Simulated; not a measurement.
# From PBE to G0W0: P (honeycomb bilayer)

Wanted: the fundamental gap of P (honeycomb bilayer) with a many-body correction, and what it costs.

Method: PBE, then G0W0 on it, plane waves, PAW.

## Step 1: Starting point

The cell holds 4 atoms: 4 P. Cell: a = 3.280 Å, b = 3.280 Å, c = 38.800 Å, α = 90.0°, β = 90.0°, γ = 120.0°. Regions: layer 1 (P-hc), 2 atoms (2 P); layer 2 (P-hc), 2 atoms (2 P). Vacuum lies along c.

The start is a generated structure, not a measured one. At the settings of the band run the largest force is still 0.09 eV/Å. The Coulomb interaction is cut off across the vacuum.

## Step 2: Relaxing the structure

Gaps follow bond lengths, so the structure is brought to rest first.

This step: DFT, PBE-D3(BJ), plane waves, PAW; PAW set soft_1.

Input file input.yaml:

```yaml
crystal:
  lattice:
    - [3.28, 0.0, 0.0]
    - [-1.64, 2.8405633244, 0.0]
    - [0.0, 0.0, 38.8]
  atoms:
    - { symbol: P, position: [0.3333333333, 0.6666666667, 0.4574742268] }
    - { symbol: P, position: [0.6666666667, 0.3333333333, 0.4255154639] }
    - { symbol: P, position: [0.6666666667, 0.3333333333, 0.5744845361] }
    - { symbol: P, position: [0.3333333333, 0.6666666667, 0.5425257732] }
  periodic: [true, true, false]
kpoints:
  mp_grid: { grid: [9, 9, 1] }
hamiltonian:
  xc: pbe
  dispersion: d3bj
  pseudopotentials: { kind: paw, paw: { folder: soft_1 } }
scf:
  occupations: { method: fermi_dirac, width: 0.02 }
relax:
  f_tol: 0.01
  max_steps: 100
  cell: {}
```

The run is started by

```
$ dft run input.yaml --threads 3 --pin off --max-ram 92160MiB --backend cuda --events-out ev --progress --plain --runs-dir out --devices 1 --max-vram 13GiB
```

Numbers of over 12 decimals in the logs are rounded to 6 here.

The program printed:

```text
GPUs: using 1 of 1 available (devices: 1).
Engine: dft, x86_64-unknown-linux-gnu
Pseudopotentials: kind: paw
Pseudopotential: P, paw, valence charge 5, recommended cutoff 420 eV (normal), soft_1/P.paw
Functional definition: PBE
  parameter kappa = 0.804
  parameter beta = 0.066725
  exchange = pbe_x(kappa = kappa, mu = beta*pi^2/3)
  correlation = pbe_c(beta = beta)
device memory: the entry about to start is reckoned to put 1.4 GiB on a device that reports 50.1 GiB free (of which the cap on the GPU budget leaves the run 13.0 GiB)
GPU FFT provider: cuFFT
GPU libraries: cuBLAS 13.8.2, cuFFT 12.4.0, cuSOLVER 12.3.4
Crystal: 4 atoms, lattice volume = 361.501 Å³
Basis set: ecut = 420 eV, 7185 PW (Γ), exchange–correlation on 48×48×540 points (8 copies of the dense FFT grid, shifted against one another)
Bands: 14, of which v1, the nominal top of the filled ones, is band 10 counted from 1 (9 counted from 0)
Symmetry: 12 space group operations
Space group: P-6m2 (ITA 187), of the structure as read, at distance tolerance 7.1e-5 Å
k-points: 12 of 81 (time reversal used)
Non-local potential: P, projectors of the file, l = 0: 2, l = 1: 2, l = 2: 1
PAW form: soft (Blöchl's): semilocal exchange-correlation on the pseudo side does not see the compensation charge
PAW one-centre angular grid: P, 110 points (default); XC on 64 Gauss nodes
Initial density: superposition of atomic densities (neutral atoms: chi_scale 0, normalization atom)
Initial wavefunctions: pseudopotential atomic-orbital guess
GPU buffer pool allocated for 155520 grid points (all kernels)
GPU transforms: local potential and band sums: pruned to the plane-wave sphere, on 24×24×270
Functional: x = pbe(κ = 0.804, μ = 0.219515), c = pbe(β = 0.066725)
SCF iter   1: F=—  HF=-3023.704770 eV  |F-HF|=—  |Δ(HF+E_count)|=         —  Δρ=1.77e-2  dr2=8.65e-1  ethr=3.10e-3  ⟨swp⟩=15.7  Hψ=2045  notcnv=0
preconditioner: auto → Resta (q_TF=auto, 1.684 Å⁻¹)  ε∞=2.0  [insulator: Δε(μ)=0.943 eV  Ē_g=8.850 eV  σ=0.020 eV  W_gap=1.00  n_scr=20 (ndim 8)  ℏωp=8.7 eV  f_vac=0.729  D(μ)=0.00/eV (n_scr^D=0)  ε∞_Penn≈2.0  vacuum switching on, ρ_ref=5.7e-3 e/Å³]
SCF iter   2: F=—  HF=-3023.532809 eV  |F-HF|=—  |Δ(HF+E_count)|=   1.72e-1  Δρ=9.09e-3  dr2=2.24e-1  ethr=3.10e-3  ⟨swp⟩=1.1  Hψ=274  notcnv=0
SCF iter   3: F=—  HF=-3023.500388 eV  |F-HF|=—  |Δ(HF+E_count)|=   3.24e-2  Δρ=1.32e-3  dr2=2.48e-2  ethr=1.12e-3  ⟨swp⟩=3.4  Hψ=383  notcnv=0
SCF iter   4: F=—  HF=-3023.496306 eV  |F-HF|=—  |Δ(HF+E_count)|=   4.08e-3  Δρ=8.06e-4  dr2=3.04e-3  ethr=1.24e-4  ⟨swp⟩=3.5  Hψ=369  notcnv=0
SCF iter   5: F=—  HF=-3023.497466 eV  |F-HF|=—  |Δ(HF+E_count)|=   1.16e-3  Δρ=8.15e-4  dr2=3.76e-3  ethr=1.52e-5  ⟨swp⟩=3.6  Hψ=448  notcnv=0
SCF iter   6: F=—  HF=-3023.496309 eV  |F-HF|=—  |Δ(HF+E_count)|=   1.16e-3  Δρ=4.53e-4  dr2=1.18e-3  ethr=1.52e-5  ⟨swp⟩=2.1  Hψ=256  notcnv=0
SCF iter   7: F=—  HF=-3023.495883 eV  |F-HF|=—  |Δ(HF+E_count)|=   4.27e-4  Δρ=7.57e-5  dr2=2.55e-5  ethr=5.88e-6  ⟨swp⟩=3.0  Hψ=388  notcnv=0
SCF iter   8: F=—  HF=-3023.495965 eV  |F-HF|=—  |Δ(HF+E_count)|=   8.28e-5  Δρ=1.22e-5  dr2=6.94e-7  ethr=1.28e-7  ⟨swp⟩=3.4  Hψ=397  notcnv=0
SCF iter   9: F=—  HF=-3023.495965 eV  |F-HF|=—  |Δ(HF+E_count)|=   2.70e-8  Δρ=4.16e-6  dr2=1.22e-7  ethr=5.00e-10  ⟨swp⟩=8.0  Hψ=970  notcnv=0
SCF iter  10: F=-3023.495965 eV  HF=-3023.495965 eV  |F-HF|=5.77e-9  |Δ(HF+E_count)|=   4.00e-8  Δρ=8.60e-7  dr2=7.60e-9  ethr=5.00e-10  ⟨swp⟩=6.1  Hψ=741  notcnv=0
SCF 1 converged in 10 iterations: F = -3023.495965 eV  dr2 = 7.60e-9
  greatest PAW one-centre occupation: 0.818 electrons in one spin orbital (limit 2), on the P atom at site 3 (counted from 0), in its partial waves of l = 0
relax step   1: F+E_penalty+E_count = -3023.49596542 eV  Δ(F+E_penalty+E_count) = +0.000e0 eV  max|allowed force component| = 3.215e-1 eV/Å  Δτ_max = 0.0000 Å  P = -1.401 N/m  Ω = 361.501 Å³  fix = [c, alpha, beta]  reactions: c -0.000 N/m  (10 SCF iters, dr2 threshold 1.00e-7 eV, accepted)
[...]
relax step   2: F+E_penalty+E_count = -3023.58207628 eV  Δ(F+E_penalty+E_count) = -8.611e-2 eV  max|allowed force component| = 4.316e-2 eV/Å  Δτ_max = 0.1946 Å  P = -0.812 N/m  Ω = 358.588 Å³  energy of the carried Pulay correction = +2.490e-5 eV  fix = [c, alpha, beta]  reactions: c -0.000 N/m  (8 SCF iters, dr2 threshold 4.00e-7 eV, accepted)
[...]
relax step   3: F+E_penalty+E_count = -3023.58799608 eV  Δ(F+E_penalty+E_count) = -5.920e-3 eV  max|allowed force component| = 1.790e-1 eV/Å  Δτ_max = 0.0596 Å  P = +0.284 N/m  Ω = 353.273 Å³  energy of the carried Pulay correction = +7.085e-5 eV  fix = [c, alpha, beta]  reactions: c +0.000 N/m  (6 SCF iters, dr2 threshold 4.00e-7 eV, accepted)
[...]
relax step   4: F+E_penalty+E_count = -3023.59132881 eV  Δ(F+E_penalty+E_count) = -3.333e-3 eV  max|allowed force component| = 5.428e-2 eV/Å  Δτ_max = 0.0246 Å  P = +0.107 N/m  Ω = 354.532 Å³  energy of the carried Pulay correction = +5.990e-5 eV  fix = [c, alpha, beta]  reactions: c +0.000 N/m  (6 SCF iters, dr2 threshold 4.00e-7 eV, accepted)
[...]
relax step   5: F+E_penalty+E_count = -3023.59244512 eV  Δ(F+E_penalty+E_count) = -1.116e-3 eV  max|allowed force component| = 2.417e-2 eV/Å  Δτ_max = 0.0318 Å  P = +0.070 N/m  Ω = 354.969 Å³  energy of the carried Pulay correction = +5.611e-5 eV  fix = [c, alpha, beta]  reactions: c +0.000 N/m  (6 SCF iters, dr2 threshold 1.84e-7 eV, accepted)
[...]
relax step   6: F+E_penalty+E_count = -3023.59261086 eV  Δ(F+E_penalty+E_count) = -1.657e-4 eV  max|allowed force component| = 3.015e-3 eV/Å  Δτ_max = 0.0140 Å  P = +0.004 N/m  Ω = 355.113 Å³  energy of the carried Pulay correction = +5.486e-5 eV  fix = [c, alpha, beta]  reactions: c +0.000 N/m  (6 SCF iters, dr2 threshold 3.65e-8 eV, accepted)
[...]
relax step   7: F+E_penalty+E_count = -3023.59256490 eV  Δ(F+E_penalty+E_count) = +4.597e-5 eV  max|allowed force component| = 3.037e-3 eV/Å  Δτ_max = 0.0000 Å  P = +0.003 N/m  Ω = 355.113 Å³  fix = [c, alpha, beta]  reactions: c +0.000 N/m  stress off target by 2.79e-3 N/m on what of the cell is left free  SCF on the basis re-selected at this cell (its energy is not comparable with the rows above)  (7 SCF iters)
basis re-selected at this cell: Δ(F+E_penalty+E_count) = +4.597e-5 eV, ΔP = -0.002 N/m vs the last step (what re-selecting the basis moved, of the pressure what is left beyond the Pulay correction that the steps carried, after the strain that the cell walked since its last selection, with what the two solves' SCF thresholds leave and, on support functions, any second-order correction that the steps lacked; it is no m [...]
SCF converged after 7 iterations
Free energy (F): -3023.592565 eV
Harris-Foulkes:  -3023.592565 eV  (|F-HF|=1.46e-11)
Internal energy: -3023.592565 eV  (E = F + TS)
E sigma→0 (E₀):  -3023.592565 eV
Fermi energy:    -5.121403 eV
--- Per-component energies (eV) ---
  E_band       = -228.094989
  E_kinetic    = 271.841023
  E_local      = -26431.503121  (includes V_loc(G=0)·N_el)
  E_nonlocal   = 130.798957
  E_hartree    = 13036.521510
  E_xc         = -289.655865
  E_vxc        = -241.404199  (∫ρ·V_xc dr)
  E_paw        = -2232.688940  (= ΣΔE_a)
  E_vpaw       = -30.870659  (= ΣTr[D̂ρ^β])
  E_aug_tail   = -0.000001  (compensation charges beyond the density's cutoff)
  E_ewald      = 12492.085318
  E_disp       = -0.991445  (pairwise vdW)
  E_smearing   = -0.000000  (= −TS)
  E_closure    = -0.000000  (closes the sum)
  Σ components = -3023.592565   (vs F -3023.592565, Δ=0.00e0)
--- Forces (eV/Å), atoms counted from 1 ---
  atom   1  P     -0.00000000     0.00000000    -0.00303745
  atom   2  P      0.00000000     0.00000000     0.00100523
  atom   3  P      0.00000000     0.00000000    -0.00100523
  atom   4  P     -0.00000000     0.00000000     0.00303745
  max |Σ_I F_I| component: 3.08e-33 eV/Å
--- 2D stress c σ (N/m, compression-positive) ---
        0.002789       0.000000       0.000000
        0.000000       0.002789       0.000000
        0.000000       0.000000       0.000000
  P = ½ c Tr σ = 0.0028 N/m
--- Band table (eV; the first three rows and the last of 12) ---
  k-point 0: bands = [... 6 lower, -6.2062, -6.1958, -6.1958, -6.1685, -2.1881, -2.1881, -2.1834, -2.1581]
  k-point 1: bands = [... 6 lower, -6.9709, -6.6334, -6.6223, -6.0644, -2.7157, -2.6593, -1.6563, -1.6175]
  k-point 2: bands = [... 6 lower, -7.4060, -7.3940, -6.6676, -5.8908, -3.7229, -3.5875, -0.9011, -0.8880]
  k-point 11: bands = [... 6 lower, -8.1795, -7.9561, -7.8849, -7.6937, -4.2256, -3.9205, -1.0365, -0.9562]
--- Relaxed structure (6 steps of the walk, 6 accepted, 1 SCFs on fresh bases) ---
  F+E_penalty+E_count = -3023.59256490 eV   max|allowed force component| = 3.037e-3 eV/Å   (the final SCF, on the basis selected at the relaxed cell)
  cell:  # Å, volume = 355.1131 Å³
    - [3.250889, 0, 0.0]
    - [-1.625445, 2.815353, 0.0]
    - [0.0, 0.0, 38.8]
  atoms:
    - { symbol: P, position: [0.333333, 0.666667, 0.449573] }
    - { symbol: P, position: [0.666667, 0.333333, 0.417454] }
    - { symbol: P, position: [0.666667, 0.333333, 0.582546] }
    - { symbol: P, position: [0.333333, 0.666667, 0.550427] }
```

Run time: 10 s. Hardware: 1 × NVIDIA H100 80GB HBM3 (shared by 6 runs) with 3 threads of AMD EPYC 7R13 (Zen 3), shared host; peak memory 0.96 GiB; 8.3 s of CPU time.

Relaxation path:

| step | energy less that of the first step (eV) | largest force component (eV/Å) | volume (Å³) |
| --- | --- | --- | --- |
| 1 | 0.0000 | 0.3215 | 361.50 |
| 2 | -0.0861 | 0.0432 | 358.59 |
| 3 | -0.0920 | 0.1790 | 353.27 |
| 4 | -0.0954 | 0.0543 | 354.53 |
| 5 | -0.0965 | 0.0242 | 354.97 |
| 6 | -0.0966 | 0.0030 | 355.11 |
| 7* | -0.0966 | 0.0030 | 355.11 |

Relaxation steps marked * repeat the geometry before them on a plane-wave basis chosen anew for their cell, so energy and pressure can jump there.

Forces are held to the 12 operations that the run works with; a distortion that breaks them can't arise in this run.

| cell as run | before | after | change |
| --- | --- | --- | --- |
| a (Å) | 3.280 | 3.251 | -0.9 % |
| b (Å) | 3.280 | 3.251 | -0.9 % |

The atoms that moved most (Å, along periodic axes as changes of fractional coordinates times the final cell, across vacuum about the mean position):

| atom | dx | dy | dz | length |
| --- | --- | --- | --- | --- |
| P2 | 0.000 | 0.000 | -0.313 | 0.313 |
| P3 | 0.000 | 0.000 | 0.313 | 0.313 |
| P4 | 0.000 | 0.000 | 0.307 | 0.307 |
| P1 | 0.000 | 0.000 | -0.307 | 0.307 |

The relaxed structure:

```xyz
4
Lattice="3.2509 0.0000 0.0000 -1.6254 2.8154 0.0000 0.0000 0.0000 38.8000" Properties=species:S:1:pos:R:3
P     0.0000    1.8769   17.4434
P     1.6254    0.9385   16.1972
P     1.6254    0.9385   22.6028
P     0.0000    1.8769   21.3566
```

## Step 3: The PBE band structure

Levels along a band path, at the cheap level, show where the edges lie and whether the meshes to come will hold them.

This step: DFT, PBE, plane waves, PAW; PAW set soft_1.

The cell differs from the one that the last finished run ended in (c 38.800 → 36.000 Å).

Input file input.yaml:

```yaml
crystal:
  lattice:
    - [3.2508893006, 0.0, 0.0]
    - [-1.6254446503, 2.8153527192, 0.0]
    - [0.0, 0.0, 36.0]
  atoms:
    - { symbol: P, position: [0.3333333333, 0.6666666667, 0.4456512842] }
    - { symbol: P, position: [0.6666666667, 0.3333333333, 0.4110341865] }
    - { symbol: P, position: [0.6666666667, 0.3333333333, 0.5889658135] }
    - { symbol: P, position: [0.3333333333, 0.6666666667, 0.5543487158] }
  periodic: [true, true, false]
kpoints:
  mp_grid: { grid: [6, 6, 1] }
  band_path:
    path:
      - [0, 0, 0]
      - [0.5, 0, 0]
      - [0.3333333333333, 0.3333333333333, 0]
      - [0, 0, 0]
    npoints: 10
hamiltonian:
  xc: pbe
  pseudopotentials: { kind: paw, paw: { folder: soft_1 } }
scf:
  occupations: { method: fermi_dirac, width: 0.02 }
  n_extra_bands: 5
output:
  eigenvalues: true
  forces: true
  stress: true
  write_density: true
  write_potential: true
  elf: true
  volumetric_format: npy
```

The program printed:

```text
[...]
GPUs: using 1 of 1 available (devices: 1).
[...]
GPU FFT provider: cuFFT
GPU libraries: cuBLAS 13.8.2, cuFFT 12.4.0, cuSOLVER 12.3.4
Crystal: 4 atoms, lattice volume = 329.486 Å³
Basis set: ecut = 420 eV, 6541 PW (Γ), exchange–correlation on 48×48×486 points (8 copies of the dense FFT grid, shifted against one another)
Bands: 15, of which v1, the nominal top of the filled ones, is band 10 counted from 1 (9 counted from 0)
Symmetry: 12 space group operations
[...]
k-points: 7 of 36 (time reversal used)
[...]
GPU buffer pool allocated for 139968 grid points (all kernels)
[...]
SCF iter   1: F=—  HF=-3022.769025 eV  |F-HF|=—  |Δ(HF+E_count)|=         —  Δρ=1.89e-2  dr2=8.98e-1  ethr=3.10e-3  ⟨swp⟩=15.0  Hψ=1267  notcnv=0
[...]
SCF iter   9: F=-3022.550984 eV  HF=-3022.550984 eV  |F-HF|=1.80e-8  |Δ(HF+E_count)|=   4.07e-8  Δρ=1.96e-6  dr2=3.09e-8  ethr=5.00e-10  ⟨swp⟩=23.6  Hψ=1259  notcnv=0
SCF 1 converged in 9 iterations: F = -3022.550984 eV  dr2 = 3.09e-8
[...]
NSCF: frozen V_eff on 31 k-points, pencils in batches of 32, up to order 68
WARN: The output density's exchange-correlation potential varies sharply where the density is thin. Do not read a vacuum level from v_tot or v_xc, or from such a field of the output density. On a cell that repeats whose density bears no net charge and no dipole along the vacuum's axis use v_es (v_loc + v_h of the components); under efield.dipole_correction with no amplitude use v_es + v_field, which holds any externa [...]
SCF converged after 9 iterations
Free energy (F): -3022.550984 eV
[...]
Internal energy: -3022.550984 eV  (E = F + TS)
E sigma→0 (E₀):  -3022.550984 eV
Fermi energy:    -5.113380 eV
[...]
--- Forces (eV/Å), atoms counted from 1 ---
  atom   1  P     -0.00000000     0.00000000    -0.08585367
  atom   2  P     -0.00000000    -0.00000000    -0.01616131
  atom   3  P     -0.00000000    -0.00000000     0.01616131
  atom   4  P     -0.00000000     0.00000000     0.08585367
  max |Σ_I F_I| component: 1.85e-16 eV/Å
--- 2D stress c σ (N/m, compression-positive) ---
        2.144824       0.000000       0.000000
       -0.000000       2.144824       0.000000
        0.000000       0.000000       0.000000
  P = ½ c Tr σ = 2.1448 N/m
--- Band table (eV; the first three rows and the last of 7) ---
  k-point 0: bands = [... 6 lower, -6.1943, -6.1839, -6.1839, -6.1606, -2.1780, -2.1780, -2.1729, -2.1480, ... 1 higher]
  k-point 1: bands = [... 6 lower, -7.0068, -6.9951, -6.8180, -5.9560, -3.2030, -3.1181, -1.2140 (-1.2140°), -1.1601, ... 1 higher]
  k-point 2: bands = [... 6 lower, -8.0282, -8.0157, -6.6852, -6.2145, -4.3548, -4.0620, -2.2802, -1.8149, ... 1 higher]
  k-point 6: bands = [... 6 lower, -8.1704, -7.9468, -7.8755, -7.6840, -4.2169, -3.9114, -1.0290, -0.9484, ... 1 higher]
  ° read free of the cell's end (the report's vacuum.weakly_bound_levels)
```

It took 9.4 s on 1 × NVIDIA H100 80GB HBM3 (shared by 6 runs) with 3 threads; peak memory 0.98 GiB.

The column dr2 measures how far the density is from self-consistency, as an energy; F and HF (Harris–Foulkes) agree once it is small.

Numbers from this step:

| Property | Result |
| --- | --- |
| filled bands | 10 |
| gap | 1.487 eV |
| valence top at | k = (0.133, 0.133, 0.000) |
| conduction bottom at | k = (0.350, 0.000, 0.000) |
| least direct gap | 1.764 eV |
| cell height | 36 Å |
| thickness between outer atoms | 6.406 Å |
| ionisation potential (top face) | 5.857 eV |
| electron affinity (top face) | 4.370 eV |

The gap is indirect, with the least direct gap 0.28 eV higher.

Electronic bands along the path, in eV, zero at the top of the highest nominally filled band:

| point | band 7 | band 8 | band 9 | band 10 | band 11 | band 12 | band 13 | band 14 |
| --- | --- | --- | --- | --- | --- | --- | --- | --- |
| Γ | -0.34 | -0.33 | -0.33 | -0.30 | 3.68 | 3.68 | 3.68 | 3.71 |
| halfway | -1.72 | -1.71 | -0.74 | -0.03 | 1.91 | 2.09 | 4.60 | 4.92 |
| M | -2.55 | -2.54 | -1.87 | -1.55 | 1.67 | 1.79 | 2.83 | 3.55 |
| halfway | -2.99 | -2.74 | -1.79 | -1.48 | 2.43 | 2.83 | 3.93 | 4.16 |
| K | -2.31 | -2.09 | -2.02 | -1.83 | 1.64 | 1.95 | 4.83 | 4.91 |
| halfway | -3.05 | -3.03 | -0.66 | -0.01 | 3.06 | 3.44 | 3.93 | 4.09 |
| Γ | -0.34 | -0.33 | -0.33 | -0.30 | 3.68 | 3.68 | 3.68 | 3.71 |

Valence density in the ca plane at fractional y = 0.333, with atoms of P within 0.2 Å of it. It is the smooth field of the valence electrons, not physical close to the nuclei.

Ten even steps from '0' (0.00 e/Å³) to '9' (0.73 e/Å³), each cell a mean:
```
00000000013678753210000001347887420000000000
00000000026966863100000001247758831000000000
00000000037933762100000000147526941000000000
00000000026977863100000001247868831000000000
00000000012577754210000012356876410000000000
00000000001234555321000013455432100000000000
00000000000123455421000013555321000000000000
00000000001234555321000013455542100000000000
```
Columns run along c (16.0 Å, from fractional 0.28 to 0.73 of the cell), rows up along a (3.3 Å). Atoms in or near the plane, at fractional coordinates: P at (0.41, 0.67), P at (0.59, 0.67).

Electrostatic potential energy in the ca plane at fractional y = 0.333, with atoms of P within 0.2 Å of it. With pseudopotentials it is smooth inside the atoms' cores, unlike the true potential.

Ten even steps from '0' (-53 eV) to '9' (0 eV), each cell a mean:
```
99999999998645788999999999887545899999999999
99999999997200379999999999985101589999999999
99999999996000168999999999983000389999999999
99999999997300379999999999985101589999999999
99999999999755788999999999887656899999999999
99999999999988877899999998778888999999999999
99999999999998877789999998778899999999999999
99999999999988887899999998878888999999999999
```
Columns run along c (16.0 Å, from fractional 0.28 to 0.73 of the cell; values clipped at the 3rd and 97th percentile), rows up along a (3.3 Å). Atoms in or near the plane, at fractional coordinates: P at (0.41, 0.67), P at (0.59, 0.67).

(Part 1 of 2 ends here.)

[Paths, hosts, dates, memory and timing lines, banners, echoed tables and standing remarks are left out of the program output.]

[Logs are printed without paths, hosts, clocks, repeated set-up lines and the standing remarks that a program may print on its own settings, such as how far it seeks lower states.]

[Runs of the session that timed out or met a known fault of the program may be left out.]

[Cells called generated may have been cut or substituted from an entry of the Crystallography Open Database or the Materials Project.]

[Hosts, paths, dates, database ids (printed as entryN), source tags and the programs' standing remarks are cut or masked in the printed files.]
